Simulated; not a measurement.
# Quasiparticle gap of GeH5CI3N2 (CH(NH2)2GeI3)

How far does one-shot GW move the PBE gap of GeH5CI3N2 (CH(NH2)2GeI3)?

Program: an electronic-structure code. Level of theory: PBE, then G0W0 on it, plane waves, PAW. Results are calculated unless marked as measured.

The structure was built from a prototype and need not be the compound's stable phase.

**1. Set-up**

The cell holds 12 atoms: 1 C, 5 H, 2 N, 1 Ge and 3 I. Its edges and angles: a = 6.263 Å, b = 6.255 Å, c = 6.193 Å, α = 95.3°, β = 81.9°, γ = 96.4°.

The structure was relaxed with PBE-D3(BJ). The runs that relaxed it are not among those shown. Spin-orbit coupling is left out unless a step names it. The default PAW set here is soft_2. Its files were made with PBE.

**2. Bands along the symmetry lines**

Levels along a band path and on the mesh show where this functional puts the band edges.

This step: DFT, PBE, plane waves, PAW.

Contents of input.yaml:

```yaml
crystal:
  lattice:
    - [6.2384832239, -0.3379738535, 0.4320342698]
    - [-0.3379738535, 6.2395832864, -0.2789556814]
    - [0.4320342698, -0.2789556814, 6.1712388759]
  atoms:
    - { symbol: C, position: [-0.0493036355, 0.9526587887, 0.0033683795] }
    - { symbol: H, position: [-0.1702388719, 0.812630542, 0.0142619504] }
    - { symbol: "N", position: [0.9282873907, 0.0967652466, 0.8692518471] }
    - { symbol: "N", position: [0.1076796219, -0.0347517139, 0.1249410986] }
    - { symbol: H, position: [0.8055667279, 1.0719020478, -0.2262599274] }
    - { symbol: H, position: [0.1100193266, 0.8485945421, 0.2294465327] }
    - { symbol: H, position: [1.0347575629, 0.2314315761, 0.8491049258] }
    - { symbol: H, position: [0.2265613843, 0.0913559753, 1.1219052361] }
    - { symbol: Ge, position: [0.5451493448, 0.4427325517, 0.5340281533] }
    - { symbol: I, position: [0.4586229076, 0.4820674583, -0.0155177926] }
    - { symbol: I, position: [0.5123242953, -0.0018256968, 0.4976428385] }
    - { symbol: I, position: [-0.0104898135, 0.5207706759, 0.4950667351] }
kpoints:
  mp_grid: { grid: [4, 4, 4] }
  band_path:
    path:
      - [[0.0, 0.0, 0.0], [0.5, 0.0, 0.0], [0.5, 0.5, 0.0], [0.0, 0.0, 0.0], [0.5, 0.5, 0.5], [0.5, 0.0, 0.0]]
      - [[0.5, 0.5, 0.0], [0.5, 0.5, 0.5]]
    npoints: 10
hamiltonian:
  xc: pbe
scf:
  occupations: { method: fermi_dirac, width: 0.02 }
  n_extra_bands: 8
output:
  eigenvalues: true
  write_density: true
  write_potential: true
  elf: true
  volumetric_format: npy
```

Started as:

```bash
$ dft run input.yaml --threads 3 --pin off --max-ram 92160MiB --backend cuda --events-out ev --progress --plain --runs-dir out --devices 1 --max-vram 13GiB  # rebuilt from the run's record
```

Numbers of over 12 decimals in the logs are rounded to 6 here.

Output:

```text
scf.n_extra_bands = 8 over 42 filled bands (N_el = 84.0): the run solves 50 bands
GPUs: using 1 of 1 available (devices: 1).
Engine: dft, x86_64-unknown-linux-gnu
Pseudopotentials: kind: paw
Pseudopotential: C, paw, valence charge 4, recommended cutoff 420 eV (normal), C.paw
Pseudopotential: H, paw, valence charge 1, recommended cutoff 420 eV (normal), H.paw
Pseudopotential: N, paw, valence charge 5, recommended cutoff 420 eV (normal), N.paw
Pseudopotential: Ge, paw, valence charge 14, recommended cutoff 420 eV (normal), Ge.paw
Pseudopotential: I, paw, valence charge 17, recommended cutoff 420 eV (normal), I.paw
Functional definition: PBE
  parameter kappa = 0.804
  parameter beta = 0.066725
  exchange = pbe_x(kappa = kappa, mu = beta*pi^2/3)
  correlation = pbe_c(beta = beta)
device memory: the entry about to start is reckoned to put 5.0 GiB on a device that reports 69.3 GiB free (of which the cap on the GPU budget leaves the run 13.0 GiB)
GPU FFT provider: cuFFT
GPU libraries: cuBLAS 13.8.2, cuFFT 12.4.0, cuSOLVER 12.3.4
Crystal: 12 atoms, lattice volume = 237.945 Å³
Basis set: ecut = 420 eV, 4661 PW (Γ)
Bands: 50, of which v1, the nominal top of the filled ones, is band 42 counted from 1 (41 counted from 0)
Symmetry: 1 space group operations
Space group: P1 (ITA 1), of the structure as read, at distance tolerance 6.2e-5 Å
k-points: 36 of 64 (time reversal used)
Non-local potential: C, projectors of the file, l = 0: 2, l = 1: 2, l = 2: 1
Non-local potential: H, projectors of the file, l = 0: 2, l = 1: 1
Non-local potential: N, projectors of the file, l = 0: 2, l = 1: 2, l = 2: 1
Non-local potential: Ge, projectors of the file, l = 0: 2, l = 1: 2, l = 2: 3, l = 3: 1
Non-local potential: I, projectors of the file, l = 0: 2, l = 1: 2, l = 2: 2, l = 3: 2
PAW form: soft (Blöchl's): semilocal exchange-correlation on the pseudo side does not see the compensation charge
PAW one-centre angular grid: C, 110 points (default); XC on 64 Gauss nodes
PAW one-centre angular grid: H, 110 points (default); XC on 64 Gauss nodes
PAW one-centre angular grid: N, 110 points (default); XC on 64 Gauss nodes
PAW one-centre angular grid: Ge, 590 points (default); XC on 64 Gauss nodes
PAW one-centre angular grid: I, 590 points (default); XC on 64 Gauss nodes
Initial density: superposition of atomic densities (neutral atoms: chi_scale 0, normalization atom), corrected by the library's trained network
Initial wavefunctions: pseudopotential atomic-orbital guess
GPU buffer pool allocated for 91125 grid points (all kernels)
GPU transforms: local potential and band sums: pruned to the plane-wave sphere, on 45×45×45
Functional: x = pbe(κ = 0.804, μ = 0.219515), c = pbe(β = 0.066725)
SCF iter   1: F=—  HF=-27935.659292 eV  |F-HF|=—  |Δ(HF+E_count)|=         —  Δρ=3.15e-3  dr2=4.09e-2  ethr=1.77e-3  ⟨swp⟩=9.4  Hψ=8250  notcnv=0  defer=3
preconditioner: auto → Resta (q_TF=auto, 2.294 Å⁻¹)  ε∞=3.3  [insulator: Δε(μ)=1.568 eV  Ē_g=10.047 eV  σ=0.020 eV  W_gap=1.00  n_scr=50 (ndim 8)  ℏωp=15.2 eV  f_vac=0.130  D(μ)=0.00/eV (n_scr^D=0)  ε∞_Penn≈3.3]
SCF iter   2: F=—  HF=-27935.647728 eV  |F-HF|=—  |Δ(HF+E_count)|=   1.16e-2  Δρ=1.49e-3  dr2=1.01e-2  ethr=4.87e-5  ⟨swp⟩=3.0  Hψ=3319  notcnv=0  defer=131
SCF iter   3: F=—  HF=-27935.645070 eV  |F-HF|=—  |Δ(HF+E_count)|=   2.66e-3  Δρ=4.17e-4  dr2=1.02e-3  ethr=1.20e-5  ⟨swp⟩=2.3  Hψ=2521  notcnv=0  defer=131
SCF iter   4: F=—  HF=-27935.645069 eV  |F-HF|=—  |Δ(HF+E_count)|=   6.56e-7  Δρ=2.16e-4  dr2=1.32e-4  ethr=1.21e-6  ⟨swp⟩=2.0  Hψ=2515  notcnv=0  defer=131
SCF iter   5: F=—  HF=-27935.644811 eV  |F-HF|=—  |Δ(HF+E_count)|=   2.58e-4  Δρ=1.16e-4  dr2=3.43e-5  ethr=1.57e-7  ⟨swp⟩=2.0  Hψ=2440  notcnv=0  defer=131
SCF iter   6: F=—  HF=-27935.645200 eV  |F-HF|=—  |Δ(HF+E_count)|=   3.89e-4  Δρ=3.89e-5  dr2=3.82e-6  ethr=4.08e-8  ⟨swp⟩=2.0  Hψ=2333  notcnv=0  defer=131
SCF iter   7: F=—  HF=-27935.645202 eV  |F-HF|=—  |Δ(HF+E_count)|=   1.59e-6  Δρ=1.19e-5  dr2=3.94e-7  ethr=4.55e-9  ⟨swp⟩=2.0  Hψ=2460  notcnv=0  defer=131
SCF iter   8: F=-27935.645202 eV  HF=-27935.645202 eV  |F-HF|=4.38e-8  |Δ(HF+E_count)|=   3.03e-7  Δρ=4.72e-6  dr2=6.24e-8  ethr=1.19e-10  ⟨swp⟩=12.0  Hψ=6732  notcnv=0
SCF 1 converged in 8 iterations: F = -27935.645202 eV  dr2 = 6.24e-8
  greatest PAW one-centre occupation: 0.999 electrons in one spin orbital (limit 2), on the I atom at site 9 (counted from 0), in its partial waves of l = 2
device memory: the entry about to start is reckoned to put 3.8 GiB on a device that reports 46.2 GiB free (of which the cap on the GPU budget leaves the run 13.0 GiB)
NSCF: frozen V_eff on 62 k-points
SCF converged after 8 iterations
Free energy (F): -27935.645202 eV
Harris-Foulkes:  -27935.645202 eV  (|F-HF|=4.38e-8)
Internal energy: -27935.645202 eV  (E = F + TS)
E sigma→0 (E₀):  -27935.645202 eV
Fermi energy:    4.231106 eV
--- Per-component energies (eV) ---
  E_band       = -1578.879356
  E_kinetic    = 1096.771598
  E_local      = -10589.253859  (includes V_loc(G=0)·N_el)
  E_nonlocal   = 269.015271
  E_hartree    = 4980.369915
  E_xc         = -668.116438
  E_vxc        = -713.656952  (∫ρ·V_xc dr)
  E_paw        = -16821.389313  (= ΣΔE_a)
  E_vpaw       = -1602.499681  (= ΣTr[D̂ρ^β])
  E_aug_tail   = -0.005952  (compensation charges beyond the density's cutoff)
  E_ewald      = -6203.036425
  E_smearing   = -0.000000  (= −TS)
  E_closure    = -0.000000  (closes the sum)
  Σ components = -27935.645202   (vs F -27935.645202, Δ=0.00e0)
--- Band table (eV; the first three rows and the last of 36) ---
  k-point 0: bands = [... 38 lower, 2.1839, 2.3794, 2.5188, 2.6251, 6.4491, 6.7883, 7.5263, 7.6595, ... 4 higher]
  k-point 1: bands = [... 38 lower, 2.1570, 2.2647, 2.4390, 2.5049, 6.4783, 6.7117, 7.3207, 7.9169, ... 4 higher]
  k-point 2: bands = [... 38 lower, 1.9838, 2.0951, 2.4512, 2.7976, 5.9300, 6.5039, 7.2614, 8.0983, ... 4 higher]
  k-point 35: bands = [... 38 lower, 2.5612, 2.8069, 2.8388, 3.4448, 5.0174, 5.3540, 5.5833, 6.5571, ... 4 higher]
```

Run time: 11 s. Hardware: 1 × NVIDIA H100 80GB HBM3 (shared by 6 runs) with 3 threads of AMD EPYC 7R13 (Zen 3), shared host; peak memory 1.1 GiB.

This step gave:

```
filled bands         : 42
gap                  : 1.572 eV
valence top at       : R
conduction bottom at : k = (0.500, 0.500, 0.450)
least direct gap     : 1.573 eV
```

Over mesh and path the gap is 1.572 eV, from k = (0.500, 0.500, 0.500) to k = (0.500, 0.500, 0.450), and equal within 1 meV to the least direct gap at k = (0.500, 0.500, 0.500).

Electronic bands along the path, in eV, zero at the top of the highest nominally filled band:

| point | band 39 | band 40 | band 41 | band 42 | band 43 | band 44 | band 45 | band 46 |
| --- | --- | --- | --- | --- | --- | --- | --- | --- |
| Γ | -1.26 | -1.07 | -0.93 | -0.82 | 3.00 | 3.34 | 4.08 | 4.21 |
| halfway | -1.35 | -1.13 | -1.03 | -0.92 | 3.07 | 3.29 | 3.98 | 4.42 |
| X | -1.43 | -1.23 | -0.98 | -0.74 | 2.47 | 3.14 | 4.07 | 4.57 |
| halfway | -1.43 | -1.21 | -0.99 | -0.60 | 2.30 | 3.21 | 3.38 | 4.28 |
| M | -1.50 | -1.38 | -0.72 | -0.31 | 1.90 | 2.35 | 3.28 | 4.28 |
| halfway | -1.36 | -1.21 | -1.04 | -0.95 | 3.09 | 3.17 | 3.69 | 4.10 |
| Γ | -1.26 | -1.07 | -0.93 | -0.82 | 3.00 | 3.34 | 4.08 | 4.21 |
| halfway | -1.37 | -1.11 | -0.91 | -0.76 | 2.80 | 3.15 | 3.45 | 3.68 |
| R | -0.88 | -0.64 | -0.61 | 0.00 | 1.57 | 1.91 | 2.14 | 3.11 |
| halfway | -1.25 | -1.00 | -0.92 | -0.49 | 2.10 | 3.14 | 3.24 | 3.54 |
| X | -1.43 | -1.23 | -0.98 | -0.74 | 2.47 | 3.14 | 4.07 | 4.57 |
| jump to M | -1.50 | -1.38 | -0.72 | -0.31 | 1.90 | 2.35 | 3.28 | 4.28 |
| halfway | -1.09 | -0.96 | -0.69 | -0.22 | 1.73 | 2.15 | 3.19 | 3.31 |
| R | -0.88 | -0.64 | -0.61 | 0.00 | 1.57 | 1.91 | 2.14 | 3.11 |

Valence density in the ab plane at fractional z = 0.003, with atoms of C and H and I within 0.2 Å of it. It is the smooth field of the valence electrons, not physical close to the nuclei.

Ten steps, logarithmic in the rise over the least value, from '0' (0 e/Å³) to '9' (14 e/Å³), each cell a mean:
```
55432000000002455
44321000000013555
22210000000013554
10000000000013431
00000011211101110
00001133332100000
00001346753210000
00012479974210000
00012479974210000
00012357743100000
00001234332100000
00001122210000011
10000001000000122
21011000000001233
32221100000001344
54332100000001355
```
Columns run along a (6.3 Å), rows up along b (6.3 Å). Atoms in or near the plane, at fractional coordinates: C at (0.95, 0.95), H at (0.83, 0.81), I at (0.46, 0.48).

Electrostatic potential energy in the ab plane at fractional z = 0.003, with atoms of C and H and I within 0.2 Å of it. With pseudopotentials it is smooth inside the atoms' cores, unlike the true potential.

Ten even steps from '_' (-30 eV) to '@' (9 eV), each cell a mean:
```
__++**%%@@@@@@@@@@@@@@@@@@%%++____
::##%%@@@@@@@@@@@@@@@@@@@@%%==____
##%%@@@@@@@@@@@@@@@@@@@@%%==__--**
@@@@@@@@@@@@@@@@@@@@@@@@%%++--##%%
@@@@@@@@@@@@@@@@%%@@@@@@@@%%%%@@@@
@@@@@@@@@@@@##++++**%%@@@@@@@@@@@@
@@@@@@@@@@##==++++==++%%@@@@@@@@@@
@@@@@@@@%%++++@@@@**==%%@@@@@@@@@@
@@@@@@@@%%==**@@@@++++%%@@@@@@@@@@
@@@@@@@@%%++==++++==##@@@@@@@@@@@@
@@@@@@@@@@%%**++++##@@@@@@@@@@@@@@
@@@@@@@@@@@@@@%%@@@@@@@@@@@@@@@@@@
@@@@@@@@@@@@@@@@@@@@@@@@@@@@@@@@@@
%%%%@@@@@@@@@@@@@@@@@@@@@@@@@@%%%%
**%%%%%%%%@@@@@@@@@@@@@@@@@@%%##++
..**##%%@@@@@@@@@@@@@@@@@@@@##::__
```
Columns run along a (6.3 Å; values clipped at the 3rd and 97th percentile), rows up along b (6.3 Å). Atoms in or near the plane, at fractional coordinates: C at (0.95, 0.95), H at (0.83, 0.81), I at (0.46, 0.48).

[end of part 1 of 2]

[Paths, hosts, dates, memory and timing lines, banners, echoed tables and standing remarks are left out of the program output.]

[Logs are printed without paths, hosts, clocks, repeated set-up lines and the standing remarks that a program may print on its own settings, such as how far it seeks lower states.]

[Runs of the session that timed out or met a known fault of the program may be left out.]

[Cells called generated may have been cut or substituted from an entry of the Crystallography Open Database or the Materials Project.]

[Hosts, paths, dates, database ids (printed as entryN), source tags and the programs' standing remarks are cut or masked in the printed files.]

[Where an RPA ε∞ is given, it is that of the G0W0 mesh and is not shown converged in it. Names of k-points follow the symmetry that the program found, which can be lower than the space group named. Band edges on a path are those of the sampled points; other points can move an edge, and change direct to indirect where valleys lie close.]

[Hybrid gaps are those of their k-mesh and are not shown converged in it.]
